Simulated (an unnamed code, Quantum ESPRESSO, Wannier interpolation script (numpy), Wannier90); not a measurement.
**Is 1T NiS2 monolayer topological?**

Do the filled bands of 1T NiS2 monolayer carry a topological index?

Method: PBE, plane waves, spinors with spin–orbit coupling, in the unnamed code.

This is a report of a sequence of runs, with most program output left out.

## 1. Set-up

The cell holds 3 atoms: 1 Ni and 2 S. Cell: a = 3.142 Å, b = 3.142 Å, c = 15.640 Å, α = 90.0°, β = 90.0°, γ = 120.0°. own sheet built from covalent radii, 13 A of vacuum; start for a relaxation. Vacuum lies along c.

 

## 2. Coarse relaxation

The built sheet is only a guess, so atoms and in-plane cell are relaxed first, cheaply: no spin–orbit coupling and a coarse mesh. The height of the cell is held.

Input file input.yaml:

```yaml
crystal:
  lattice:
    - [3.14188, 0.0, 0.0]
    - [-1.57094, 2.720948, 0.0]
    - [0.0, 0.0, 15.64]
  atoms:
    - { symbol: Ni, position: [0.0, 0.0, 0.5] }
    - { symbol: S, position: [0.33333333, 0.66666667, 0.58448524] }
    - { symbol: S, position: [0.66666667, 0.33333333, 0.41551476] }
kpoints:
  mp_grid: { grid: [6, 6, 1] }
scf:
  occupations: { method: fermi_dirac, width: 0.05 }
  max_iter: 100
  lower_state_search: "off"
hamiltonian:
  xc: pbe
  pseudopotentials: { kind: paw, paw: { folder: soft_1 } }
relax:
  adjacent_minimum: "off"
  f_tol: 0.05
  max_steps: 40
  cell: { fix: [c, alpha, beta] }
```

Run with:

```
> dft run input.yaml --threads 4 --pin off --max-ram 10240MiB --backend cpu --events-out ev --progress --plain --runs-dir out
```

It took 3.5 s on 4 threads of Arm Neoverse V2, shared host; peak memory 0.38 GiB; 10 s of CPU time.

The steps of the relaxation:

| step | energy less that of the first step (eV) | largest force component (eV/Å) | pressure (GPa) | volume (Å³) |
| --- | --- | --- | --- | --- |
| 1 | 0.0000 | 0.3652 | 1.89 | 133.70 |
| 2 | -0.2537 | 0.2004 | 0.37 | 147.06 |
| 3 | -0.2704 | 0.1285 | 0.00 | 153.35 |
| 4 | -0.2737 | 0.0013 | -0.01 | 151.82 |
| 5* | -0.2776 | 0.0009 | 0.04 | 151.82 |
| 6 | -0.2776 | 0.0021 | 0.01 | 152.06 |
| 7* | -0.2776 | 0.0021 | 0.01 | 152.06 |

Relaxation steps marked * repeat the geometry before them on a plane-wave basis chosen anew for their cell, so energy and pressure can jump there.

Forces are held to the 12 operations that the run works with; a distortion that breaks them can't arise in this run.

| cell as run | before | after | change |
| --- | --- | --- | --- |
| a (Å) | 3.142 | 3.351 | +6.6 % |
| b (Å) | 3.142 | 3.351 | +6.6 % |

The atoms that moved most (Å, along periodic axes as changes of fractional coordinates times the final cell, across vacuum about the mean position):

| atom | dx | dy | dz | length |
| --- | --- | --- | --- | --- |
| S3 | 0.000 | 0.000 | 0.154 | 0.154 |
| S2 | 0.000 | 0.000 | -0.154 | 0.154 |

The relaxed structure:

```xyz
3
Lattice="3.3507 0.0000 0.0000 -1.6753 2.9018 0.0000 0.0000 0.0000 15.6400" Properties=species:S:1:pos:R:3
Ni    0.0000    0.0000    7.8200
S     0.0000    1.9345    8.9876
S     1.6753    0.9673    6.6524
```

## 3. Relaxation

A finer mesh and a tighter force limit carry the relaxation on; a new start also renews the basis for the changed cell.

input.yaml, the sections that differ from step 2:

```yaml
crystal:
  lattice:
    - [3.3506587844, 0.0, 0.0]
    - [-1.6753293922, 2.9017556267, 0.0]
    - [0.0, 0.0, 15.64]
  atoms:
    - { symbol: Ni, position: [0.0, 0.0, 0.5] }
    - { symbol: S, position: [0.3333333333, 0.6666666667, 0.5746554103] }
    - { symbol: S, position: [0.6666666667, 0.3333333333, 0.4253445897] }
kpoints:
  mp_grid: { grid: [8, 8, 1] }
relax:
  adjacent_minimum: "off"
  f_tol: 0.01
  max_steps: 60
  cell: { fix: [c, alpha, beta] }
# scf, hamiltonian: as in step 2
```

Run time: 1.7 s. Hardware: 4 threads; peak memory 0.39 GiB; 5.4 s of CPU time.

Little changed from the start: no atom moved by 0.005 Å and no cell edge by 0.1 %.

## 4. SCF on spinors, the unnamed code

Spin–orbit coupling can change the order of the bands, so the run uses two-component states.

Input file input.yaml:

```yaml
crystal:
  lattice:
    - [3.3481710903, 0.0, 0.0]
    - [-1.6740855451, 2.8996012204, 0.0]
    - [0.0, 0.0, 15.64]
  atoms:
    - { symbol: Ni, position: [0.0, 0.0, 0.5] }
    - { symbol: S, position: [0.3333333333, 0.6666666667, 0.5748023538] }
    - { symbol: S, position: [0.6666666667, 0.3333333333, 0.4251976462] }
kpoints:
  mp_grid: { grid: [7, 7, 1] }
  band_path:
    path:
      - [0.0, 0.0, 0.0]
      - [0.5, 0.0, 0.0]
      - [0.3333333333, 0.3333333333, 0.0]
      - [0.0, 0.0, 0.0]
    npoints: 15
scf:
  occupations: { method: fermi_dirac, width: 0.05 }
  n_extra_bands: 8
  max_iter: 120
  lower_state_search: "off"
hamiltonian:
  xc: pbe
  pseudopotentials: { kind: paw_fr, paw: { folder: soft_1 } }
magnetization:
  noncollinear: true
  spin_orbit: true
output:
  write_bands: true
  eigenvalues: true
checkpoint:
  write: ck
```

Wall time 9.5 s (4 threads); peak memory 0.7 GiB; 36 s of CPU time.

This step gave:

```yaml
fermi_energy: -0.7896 eV
gap_the_smaller_of_mesh_and_path: 0.556 eV
```

The run, held to time reversal, converged; its Fermi energy lies at -0.79 eV on this program's zero.

## 5. Topological invariants

The run restarts from the converged density, follows the filled states over planes of the zone, and reads parities where the symmetry of the state allows it.

input.yaml, the sections that differ from step 4:

```yaml
kpoints:
  mp_grid: { grid: [7, 7, 1] }
checkpoint:
  read: ck
output:
  topological_invariants: true
# crystal, scf, hamiltonian, magnetization: as in step 4
```

It took 9.3 s on 4 threads; peak memory 0.77 GiB; 34 s of CPU time.

Planes of the zone:

| normal | place | result |
| --- | --- | --- |
| b3 | centre | ν = 0 |

Odd-parity filled bands at the time-reversal-invariant points:

| k | odd bands |
| --- | --- |
| (0.0, 0.0, 0.0) | 14 |
| (0.0, 0.5, 0.0) | 14 |
| (0.5, 0.0, 0.0) | 14 |
| (0.5, 0.5, 0.0) | 14 |

The Z₂ index is 0: no edge states are protected by time reversal.

## 6. What came out

- direct gap between filled and empty bands: open
- Z₂ index of the sheet: 0

The Z₂ index is 0: no edge states are protected by time reversal.

[Logs and program files are shortened in this print: banners, set-up blocks, solver, clock and traceback lines can be left out without a mark of their own.]

[Logs are printed without paths, hosts, clocks, repeated set-up lines and the standing remarks that a program may print on its own settings, such as how far it seeks lower states.]

[Hosts, paths, dates, database ids (printed as entryN), source tags and the programs' standing remarks are cut or masked in the printed files.]

[Where a cell is said to come from a database of computed structures, the database is the Materials Project.]

[Lattice constants of own cells that a recipe calls measured were typed without a cited source.]

[This study's Quantum ESPRESSO runs used version 7.5.]
